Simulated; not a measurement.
# Calculated records

## Structural relaxation of random alloy of the zinc-blende GaAs-InAs line, x = 0.25 (64 atoms)

The cell holds 64 atoms: 24 Ga, 32 As and 8 In. Its edges and angles: a = 11.777 Å, b = 11.822 Å, c = 11.788 Å, α = 89.6°, β = 90.7°, γ = 89.5°. It derives from GaAs (zinc-blende GaAs-InAs) and InAs, repeated 2×2×2. zinc-blende GaAs-InAs: 64 atoms, 8 of 32 Ga sites given to In at random, cell and internal coordinates interpolated linearly between the end members (Vegard's rule), displaced by a Gaussian of 0.02 Å. Lattice constants are starting values near those of PBE; then relaxed.

- method: Kohn-Sham DFT, PBE, PAW (set soft_2), plane waves (and 3 further levels or steps)
- program: unnamed code
- settings of one run: cutoff 420 eV, 1×1×1 k-mesh, Fermi-Dirac occupations, smearing width 0.025 eV, threads 4, repeats 1×1×1, PAW set soft 2
- cost: 7 runs, 34 min in all on 4 threads of Arm Neoverse V1, shared host (the runs of this entry)
- notes: One k-point samples the zone, so gaps and level spacings can miss the band edges. 2 levels are partly filled by over 2 % (at Γ alone), and the list of levels jumps by 0.65 eV between +0.89 and +1.54 eV: the Fermi level sits among few, sparse states, as at a band edge, among defect levels or in a metal whose levels bunch into shells on a coarse mesh. The host structure and its lattice constant were typed by rule, without a check against the phase diagram. Only the Γ point is sampled in the main run, in a cell whose shortest periodic width is 12 Å, which is coarse for a cell with partly filled levels.
- energy change in the relaxation: -38.61 meV/atom
- r.m.s. displacement: 0.107 Å
- largest displacement: 0.198 Å
- free energy per atom: -4546.6569 eV/atom
- density: 5.049 g/cm³
- pressure: -0.009261 GPa
- r.m.s. force component: 0.01299 eV/Å
- wall time of the 7 DFT runs: 34 min

Relaxation lowers the energy by 38.6 meV/atom and moves atoms by 0.11 Å r.m.s.; the r.m.s. force component goes from 0.47 to 0.013 eV/Å. Displacements are taken in the final cell, so they leave out its strain. By the final cutoffs no bond was broken or made. The cell grew by 1.9 % in volume.

[Hosts, paths, dates, database ids (printed as entryN), source tags and the programs' standing remarks are cut or masked in the printed files.]
